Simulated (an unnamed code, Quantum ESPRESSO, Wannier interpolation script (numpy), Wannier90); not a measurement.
# Turning the moments of 1 ML V on W(001), 1 substrate layers, part 2 of 2

Aim: see how the Hall vector of 1 ML V on W(001), 1 substrate layers follows the direction of the moments.

unnamed code; PBE, plane waves, spinors with spin–orbit coupling; Wannier interpolation.

So far. Step 4 (Berry-phase sums): On the meshes from coarse to fine the spin Hall component z:xy at 300 K reads -0.046, 0.113 and 0.112 (hbar/e) e²/h. The value is small, and the last step changes it by about 8.0e-4. Step 5 (The state with spin–orbit coupling, the unnamed code): The run ends ferrimagnetic; some typed moments changed sign, turned or fell under 0.15 μB.

## 6. Overlaps and projections

Level of this step: PBE plane-wave DFT on spinors with spin-orbit coupling, norm-conserving fully relativistic potentials; Wannier functions (unnamed code).

The Wannier step is made anew for this run.

Trial orbitals: W 6s, W 6p, W 5d, V 4s, V 4p and V 3d (36 spinor functions). The windows are counted from the Fermi energy of the run before: outer to 38.0 eV above it, frozen to 3.0 eV.

The input, input.yaml:

```yaml
crystal:
  lattice:
    - [3.16469, 0.0, 0.0]
    - [0.0, 3.16469, 0.0]
    - [0.0, 0.0, 15.529173]
  atoms:
    - { symbol: W, position: [0.0, 0.0, 0.450764], spin: 1.0, spin_axis: [1.0, 0.0, 0.0] }
    - { symbol: V, position: [0.5, 0.5, 0.549236], spin: 1.5, spin_axis: [1.0, 0.0, 0.0] }
kpoints:
  mp_grid: { grid: [7, 7, 1] }
scf:
  occupations: { method: fermi_dirac, width: 0.05 }
  n_extra_bands: 27
  max_iter: 120
hamiltonian:
  xc: pbe
  pseudopotentials: { kind: nc_fr }
magnetization:
  noncollinear: true
  spin_orbit: true
basis:
  ecutwfc: 910.0
checkpoint:
  read: ck
  post_process_only: true
output:
  wannier:
    kmesh: [4, 4, 1]
    projections:
      - { species: W, l: s, shell: 6 }
      - { species: W, l: p, shell: 6 }
      - { species: W, l: d, shell: 5 }
      - { species: V, l: s, shell: 4 }
      - { species: V, l: p, shell: 4 }
      - { species: V, l: d, shell: 3 }
    seedname: w
    disentanglement: { window: [-5.17, 38.84], frozen_window: [-5.17, 3.84] }
```

Launch:

```sh
> dft run input.yaml --threads 2 --pin off --max-ram 6144MiB --backend cpu --events-out ev --progress --plain --runs-dir out
```

Numbers of over 12 decimals in the logs are rounded to 6 here.

The log of the run:

```text
[...]
W: the file doesn't list 6p, so it is added from the neutral free atom
V: the file doesn't list 4p, so it is added from the neutral free atom
[...]
Crystal: 2 atoms, lattice volume = 155.529 Å³
Basis set: ecut = 910 eV, 9637 PW (Γ)
Bands: 54, of which v1, the nominal top of the filled ones, is band 27 counted from 1 (26 counted from 0)
Symmetry: 2 space group operations + 2 with time reversal
[...]
--- Band table (eV; the first three rows and the last of 28) ---
  k-point 0: bands = [... 23 lower, 0.2533, 0.5250, 0.5418, 1.0073, 1.0132, 1.1915, 1.2843, 1.4241, ... 23 higher]
  k-point 1: bands = [... 23 lower, 0.1356, 0.4379, 0.7841, 0.7855, 0.9355, 1.1796, 1.4098, 1.4243, ... 23 higher]
  k-point 2: bands = [... 23 lower, -0.0048, 0.1668, 0.3676, 0.4854, 0.9065, 1.0211, 1.5227, 1.6624, ... 23 higher]
  k-point 27: bands = [... 23 lower, -0.1912, 0.3210, 0.4511, 0.5235, 0.9187, 1.3799, 1.7769, 1.9856, ... 23 higher]
[key lines of the parts left out:]
Magnetization: |M| = 0.8960 μB,  M = (+0.8960, +0.0000, +0.0000) μB
Free energy (F): -4072.041026 eV
Fermi energy:    0.844123 eV
```

Wall time 14 min (2 threads of Arm Neoverse V2, shared host); peak memory 3.1 GiB.

The run wrote the overlaps, projections and energies for the next step.

## 7. Sums over the zone

The script again builds its own model from the overlaps and sums it.

The input, berry.in:

```
seed = w
model = projections
fermi_energy = 0.84412
temperature = 300
threads = 2
electrons = 11
moments = -0.679 -0.000 0.000  1.588 0.000 -0.000
meshes = 52 52 1  112 112 1  164 164 1
reduce_mesh = true
outer_window = -5.17 38.40
frozen_window = -5.17 3.84
subspace_iterations = 15
spread_steps = 150
start = atomic
broadening = 0.05
plane = -0.5 -0.5 -0.0  1 0 0  0 1 0
plane_points = 61
node_window = 0.2
node_mesh = 14
tight_binding_limit = true
bands_file = bands.tsv
path = 0 0 0  0 0.5 0  0.5 0.5 0  0 0 0
check_window = 1.5
```

Launch:

```sh
> python berry.py berry.in
```

The log of the run:

```text
Wannier interpolation of Berry-phase quantities

 bands 218, functions 36, k-points 16 (4 4 1), neighbours 6
 states in the outer window: 160 to 200; frozen: 18 to 23
 subspace: Omega_I = 34.8387 A^2 after 15 iterations; least singular value of the projections 1.07e-01; spread descent 150 steps; share on the trial orbitals 0.9579
 total spread 44.4741 A^2
   n      centre (A)                     spread (A^2)
   1    0.0621    0.0193    7.6607     1.2397
   2   -0.0623    0.0190    7.6613     1.2402
   3    0.2747    0.2243    5.8797     1.6474
   4   -0.2744    0.2205    5.8791     1.6482
   5   -0.5225    0.4208    6.6304     1.3450
   6    0.5227    0.4192    6.6280     1.3452
[...]
sums are averaged over 4 operations of the point group (2 with time reversal)
 Fermi level of the model for 11 electrons at 300 K: 0.8341 eV (-10 meV from the typed one)

 bands on the path within 1.5 eV of the Fermi level: miss against the run's own, r.m.s. 12.0 meV, largest 67 meV (932 levels)
 model ready after 12 s

 anomalous Hall conductivity at the Fermi level (S/cm)
   mesh            T = 0: yz          zx          xy    |  T: yz          zx          xy       seconds   points summed
   52   52    1         -5.9         0.0         0.0  |         1.5         0.0         0.0       3.2      2704
  112  112    1         -8.1         0.0         0.0  |         1.7         0.0         0.0       7.9      6720
  164  164    1         -7.7         0.0         0.0  |         1.7         0.0         0.0      15.9     13776
 mesh 52 52 1: spin Hall z:xy x:yz y:zx    -200.8     -12.5     -25.2; orbital     938.1      44.4     448.5; Nernst  -0.070   0.000   0.000
 mesh 112 112 1: spin Hall z:xy x:yz y:zx    -201.8     -12.8     -25.4; orbital     927.7      44.9     453.2; Nernst  -0.077   0.000   0.000
 mesh 164 164 1: spin Hall z:xy x:yz y:zx    -201.9     -12.8     -24.7; orbital     927.1      44.9     452.1; Nernst  -0.076   0.000   0.000
 without the off-diagonal position elements, mesh 112 112 1, at T:         2.9         0.0         0.0
 largest part removed by the averaging on the shifted mesh 52 52 1 (noise of model and mesh): ahc 3, shc 111, ohc 70

 at the Fermi level, T = 300 K: states below 11.000, density of states 3.477 /eV a cell
 anomalous Nernst conductivity yz zx xy (A/(m K)):    -0.076     0.000     0.000
 plasma energies xx yy zz (eV):    2.516    2.600    0.000
 spin moment of the model (muB):    0.916    0.000    0.000
 orbital moment about the atoms (muB):   0.0067   0.0000   0.0000
 spin Hall conductivity ((hbar/e) S/cm); rows current, columns field
   x         0.0        0.0        0.0
             0.0        0.0      -12.8
             0.0       10.7        0.0
   y         0.0        0.0        4.6
             0.0        0.0        0.0
           -24.7        0.0        0.0
   z         0.0     -201.9        0.0
           190.5        0.0        0.0
             0.0        0.0        0.0
 orbital (atom-centred) Hall conductivity ((hbar/e) S/cm); rows current, columns field
   x         0.0        0.0        0.0
             0.0        0.0       44.9
             0.0     -521.3        0.0
   y         0.0        0.0      -26.0
             0.0        0.0        0.0
           452.1        0.0        0.0
   z         0.0      927.1        0.0
         -1055.5        0.0        0.0
             0.0        0.0        0.0
 Berry curvature dipole D_ab:   0.0000  -0.0042   0.0000   0.0041   0.0000   0.0000   0.0000   0.0000   0.0000

[...]
curvature map on 61 x 61 points: largest |Omega| x y z (A^2)       50.7       32.0      896.5

 touching points of neighbouring bands within 0.2 eV: 6 found (0 s; the search isn't exhaustive)
    k (fractional)              lower band  E-EF (eV)  Chern number
   0.0000  -0.0153   0.0000       11       0.170 line or unresolved
   0.4999  -0.0598   0.0000       11      -0.194 line or unresolved
  -0.4999   0.2206   0.0000       10      -0.083 line or unresolved
  -0.4997   0.0859   0.0000       11       0.030 line or unresolved
   0.0000  -0.1400   0.0000       10      -0.107 line or unresolved
   0.0000   0.1782   0.0000       10      -0.157 line or unresolved

 done after 46 s
```

The job ended after 47 s (2 threads; peak memory 0.39 GiB; 82 s of CPU time).

The model follows the run's bands within 1.5 eV of the Fermi energy to 12 meV r.m.s. and 67 meV at worst, inside the 50 and 400 meV that were set as limits.

The magnetic point group allows no Hall current in the plane, so the Hall and Nernst sums vanish at every filling.

## 8. Trends

```tsv
run	Hall conductance, xy (e²/h)	miss along the path near the Fermi energy, r.m.s. (eV)	core-minutes
spin along (0.00, 0.00, 1.00)	-0.257	0.0308	23
spin along (1.00, 0.00, 0.00)	0	0.0120	38
```

## 9. Results

```json
{
 "Hall conductance, xy, spin along (0.00, 0.00, 1.00)": "-0.257 e²/h, in doubt",
 "Hall conductance, xy, spin along (1.00, 0.00, 0.00)": "0 e²/h"
}
```

**Reading.** The sheet's Hall conductance is -0.257 e²/h with the spin along the normal and 0 e²/h with it in the plane, where the symmetry of this direction forbids it at every filling. In doubt for spin along (0.00, 0.00, 1.00): the Hall value (the coarsest mesh lies far off, so two meshes alone agree) and the spin Hall value (the coarsest mesh lies far off, so two meshes alone agree; on a common mesh the model from a second program gives 0.297 against 0.112 for one component). Some of the Wannier steps also ran the program's own minimisation, which adds to their cost and isn't used in the sums. The free energy is lowest for spin along (0.00, 0.00, 1.00), by 3.0 meV a cell; on these meshes that difference is a rough guide at best. Only the intrinsic part is computed; wherever there are carriers, scattering adds side-jump and skew parts of either sign. The typed pattern was not held in full, so the values belong to the state that it reached, which need be neither the lowest nor the measured one. The atoms were not relaxed.

[Logs and program files are shortened in this print: banners, set-up blocks, solver, clock and traceback lines can be left out without a mark of their own.]

[Logs are printed without paths, hosts, clocks, repeated set-up lines and the standing remarks that a program may print on its own settings, such as how far it seeks lower states.]

[Hosts, paths, dates, database ids (printed as entryN), source tags and the programs' standing remarks are cut or masked in the printed files.]

[Where a cell is said to come from a database of computed structures, the database is the Materials Project.]

[Lattice constants of own cells that a recipe calls measured were typed without a cited source.]

[This study's Quantum ESPRESSO runs used version 7.5.]
